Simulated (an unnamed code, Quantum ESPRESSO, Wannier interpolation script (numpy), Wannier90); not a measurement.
# Spin Hall response of 1T WSeTe monolayer, part 3 of 3

How well does 1T WSeTe monolayer turn a charge current into a spin current?

Quantum ESPRESSO and Wannier90; PBE, plane waves, spinors with spin–orbit coupling; Wannier interpolation.

So far. Step 4 (The state with spin–orbit coupling): The run, held to time reversal, converged; its Fermi energy lies at 3.36 eV on this program's zero.

## (10) Interpolation on dense meshes

Level of this step: Wannier interpolation of PBE plane-wave DFT on spinors with spin-orbit coupling, PseudoDojo norm-conserving fully relativistic potentials; rigid bands, intrinsic parts (Wannier interpolation script (numpy)).

The spin Berry curvature peaks sharply where spin–orbit coupling splits states near the Fermi energy, so the sum is repeated on finer meshes, and a temperature smooths the occupation step.

A script takes Wannier90's subspace and gauge as they are, with no iterations of its own, and reads the exact spin matrices. Pairs of states closer than 0.02 eV are damped in the spin and orbital sums (the key broadening serves the optics alone). Meshes are rounded to multiples of the Wannier mesh, and the results are averaged over the point group, which imposes its zeros and equalities. The cell holds 16.4 Å along the normal, vacuum included. Logs give S/cm of that cell; tables and results give the sheet's conductance, and components with a current or field along the normal have no meaning.

berry.in reads:

```
seed = w
model = wannier90
reduce_mesh = true
fermi_energy = 3.36885
temperature = 100
threads = 4
meshes = 55 55 1  120 120 1  180 180 1
outer_window = -11.68 23.21
frozen_window = -11.68 6.5
broadening = 0.05
plane = -0.5 -0.5 -0.0  1 0 0  0 1 0
plane_points = 61
```

Started as:

```sh
$ python berry.py berry.in
```

What it wrote:

```text
Wannier interpolation of Berry-phase quantities

 bands 94, functions 28, k-points 25 (5 5 1), neighbours 8
 states in the outer window: 82 to 92; frozen: 24 to 26
 subspace: Omega_I = 41.9199 A^2 [...]; least singular value of the projections 1.52e-01; [...]; share on the trial orbitals 0.9128
 total spread 58.8977 A^2
   n      centre (A)                     spread (A^2)
   1    0.0000    0.0000    7.3638     4.0127
   2    0.0000    0.0000    7.3638     4.0127
   3    0.0000    0.0000    8.2229     1.9506
   4    0.0000    0.0000    8.2229     1.9506
   5    0.0000   -0.0247    8.2256     1.8359
   6    0.0000   -0.0247    8.2256     1.8359
[...]
sums are averaged over 12 operations of the point group (6 with time reversal)
 model ready after 1 s

 anomalous Hall conductivity at the Fermi level (S/cm)
   mesh            T = 0: yz          zx          xy    |  T: yz          zx          xy       seconds   points summed
   55   55    1          0.0         0.0         0.0  |         0.0         0.0         0.0       1.0      3025
  120  120    1          0.0         0.0         0.0  |         0.0         0.0         0.0       0.6      1525
  180  180    1          0.0         0.0         0.0  |         0.0         0.0         0.0       1.1      3175
 mesh 55 55 1: spin Hall z:xy x:yz y:zx    -188.7      -2.5       6.8; orbital     382.2     140.2     574.7; Nernst   0.000   0.000   0.000
 mesh 120 120 1: spin Hall z:xy x:yz y:zx    -186.9      -2.5       7.1; orbital     393.3     140.1     568.5; Nernst   0.000   0.000   0.000
 mesh 180 180 1: spin Hall z:xy x:yz y:zx    -187.4      -2.5       7.1; orbital     391.0     140.0     570.2; Nernst   0.000   0.000   0.000
 largest part removed by the averaging on the shifted mesh 55 55 1 (noise of model and mesh): ahc 7, shc 9, ohc 2

 at the Fermi level, T = 100 K: states below 18.040, density of states 0.935 /eV a cell
[...]
plasma energies xx yy zz (eV):    1.277    1.277    0.000
[...]
spin Hall conductivity ((hbar/e) S/cm); rows current, columns field
   x       -21.6        0.0        0.0
             0.0       21.6       -2.5
             0.0       -7.1        0.0
   y         0.0       21.6        2.5
            21.6        0.0        0.0
             7.1        0.0        0.0
   z         0.0     -187.4        0.0
           187.4        0.0        0.0
             0.0        0.0        0.0
 orbital (atom-centred) Hall conductivity ((hbar/e) S/cm); rows current, columns field
   x        22.6        0.0        0.0
             0.0      -22.6      140.0
             0.0     -570.2        0.0
   y         0.0      -22.6     -140.0
           -22.6        0.0        0.0
           570.2        0.0        0.0
   z         0.0      391.0        0.0
          -391.0        0.0        0.0
             0.0        0.0        0.0
 Berry curvature dipole D_ab:   0.0000   0.0121   0.0000  -0.0121   0.0000   0.0000   0.0000   0.0000   0.0000

[...]
curvature map on 61 x 61 points: largest |Omega| x y z (A^2)        5.4        5.6      230.8

 done after 5 s
```

The job ended after 5.2 s (4 threads of Intel Xeon Platinum 8375C at 2.90GHz (Ice Lake), shared host; peak memory 0.19 GiB).

The model misses the run's bands near the Fermi energy by more than 50 meV r.m.s. or 400 meV, so its sums are not taken as properties.

Numbers from this step:

```yaml
least_singular_value_of_the_projections: 0.1515
miss_along_the_path_near_the_fermi_energy_r_m_s: 0.0566 eV
miss_along_the_path_near_the_fermi_energy_largest: 0.2385 eV
```

## (11) Spin Hall conductivity by postw90

postw90 gives one component by its own formula, as a check of size and sign.

w.win reads:

```
(the same file with)
berry = true
berry_task = shc
shc_method = qiao
berry_kmesh = 55 55 1
shc_alpha = 1
shc_beta = 2
shc_gamma = 3
kubo_adpt_smr = false
kubo_smr_fixed_en_width = 0.02
fermi_energy_min = 2.3688
fermi_energy_max = 4.3688
fermi_energy_step = 0.1
```

Started as:

```sh
$ OMP_NUM_THREADS=1 mpirun -n 4 postw90.x w > shc.out
```

What it wrote:

```text
[excerpt: banners, tables of k-points and intermediate centres left out]
                                    SYSTEM
                                    ------
                              Lattice Vectors (Ang)
                    a_1     3.394698   0.000000  -0.000000
                    a_2    -1.697349   2.939894  -0.000000
                    a_3    -0.000000  -0.000000  16.350000
                   Unit Cell Volume:     163.17386  (Ang^3)
                        Reciprocal-Space Vectors (Ang^-1)
                    b_1     1.850882   1.068607   0.000000
                    b_2     0.000000   2.137215   0.000000
                    b_3     0.000000   0.000000   0.384293
 *----------------------------------------------------------------------------*
 |   Site       Fractional Coordinate          Cartesian Coordinate (Ang)     |
 +----------------------------------------------------------------------------+
 | w    1   0.00000   0.00000   0.50664   |   -0.00000   0.00000   8.28348    |
 | se   1   0.33333   0.66667   0.60661   |   -0.00000   1.95993   9.91814    |
 | te   1   0.66667   0.33333   0.38675   |    1.69735   0.97996   6.32338    |
 *----------------------------------------------------------------------------*
 *-------------------------------- POSTW90 -----------------------------------*
 |  Number of Wannier Functions               :                28             |
 |  Number of electrons per state             :                 1             |
 |  Scissor shift applied to conduction bands :             0.000             |
 |  Number of valence bands                   :       not defined             |
 |  Fermi energy     :      21 steps from    2.369 to    4.369 eV             |
 |  Output verbosity (1=low, 5=high)          :                 1             |
[... cut ...]
 | Completeness relation is fully satisfied [Eq. (B1), PRB 56, 12847 (1997)]  |
 +----------------------------------------------------------------------------+
 |                  b_k Vectors (Ang^-1) and Weights (Ang^2)                  |
 |                  ----------------------------------------                  |
 |            No.         b_k(x)      b_k(y)      b_k(z)        w_b           |
 |            ---        --------------------------------     --------        |
 +----------------------------------------------------------------------------+
 |                           b_k Directions (Ang^-1)                          |
 |                           -----------------------                          |
 |            No.           x           y           z                         |
 |            ---        --------------------------------                     |
 +----------------------------------------------------------------------------+
 Reading restart information from file w.chk :
 written on   at 23:30:58 ... done
 Reading overlaps from w.mmn in get_AA_R
 Computed and read Wannier centres different. This can happen for guiding_centres=T
 Reading spin matrices from w.spn in get_SS_R : Created
 Reading spin matrices from w.spn in get_SHC_R : Created
 Reading overlaps from w.mmn in get_SHC_R
 Properties calculated in module  b e r r y
   * Spin Hall Conductivity
     Qiao's SHC (Phys.Rev.B 98.214402)
     Fermi energy scan
 Calculation started
 Interpolation grid: 55 55 1
 Using fixed smearing
       fixed smearing width    0.020 eV
 Output data files related to Spin Hall conductivity:
   * w-shc-fermiscan.dat
 All done: postw90 exiting
```

Hardware: 4 MPI ranks.

T = 0 K, mesh [55, 55, 1]. The spin Hall conductivity, z:xy by shift of the Fermi energy, zero at the Fermi energy typed for the model:

| shift of the Fermi energy (eV) | spin Hall conductivity, z:xy ((hbar/e) e²/h) |
| --- | --- |
| -1.000 | -0.991 |
| -0.900 | 0.148 |
| -0.800 | -0.011 |
| -0.700 | -0.195 |
| -0.600 | -0.3 |
| -0.500 | -0.499 |
| -0.400 | -0.585 |
| -0.300 | -0.749 |
| -0.200 | -1.20 |
| -0.100 | 0.002 |
| 0.000 | -0.675 |
| 0.100 | -0.721 |
| 0.200 | -0.425 |
| 0.300 | 0.252 |
| 0.400 | 0.384 |
| 0.500 | -0.279 |
| 0.600 | 0.333 |
| 0.700 | 1.25 |
| 0.800 | 0.765 |
| 0.900 | 0.663 |
| 1.000 | 0.695 |

The scan is centred on the Fermi energy typed for the model. At zero temperature and on this coarse mesh it is a rough check.

## (12) What came out

```
Hall conductivities : none obtained
```

**Reading.** No Hall value is taken from this chain: the model missed its limits, as told above.

[Logs and program files are shortened in this print: banners, set-up blocks, solver, clock and traceback lines can be left out without a mark of their own.]

[Logs are printed without paths, hosts, clocks, repeated set-up lines and the standing remarks that a program may print on its own settings, such as how far it seeks lower states.]

[Hosts, paths, dates, database ids (printed as entryN), source tags and the programs' standing remarks are cut or masked in the printed files.]

[Where a cell is said to come from a database of computed structures, the database is the Materials Project.]

[Lattice constants of own cells that a recipe calls measured were typed without a cited source.]

[This study's Quantum ESPRESSO runs used version 7.5.]
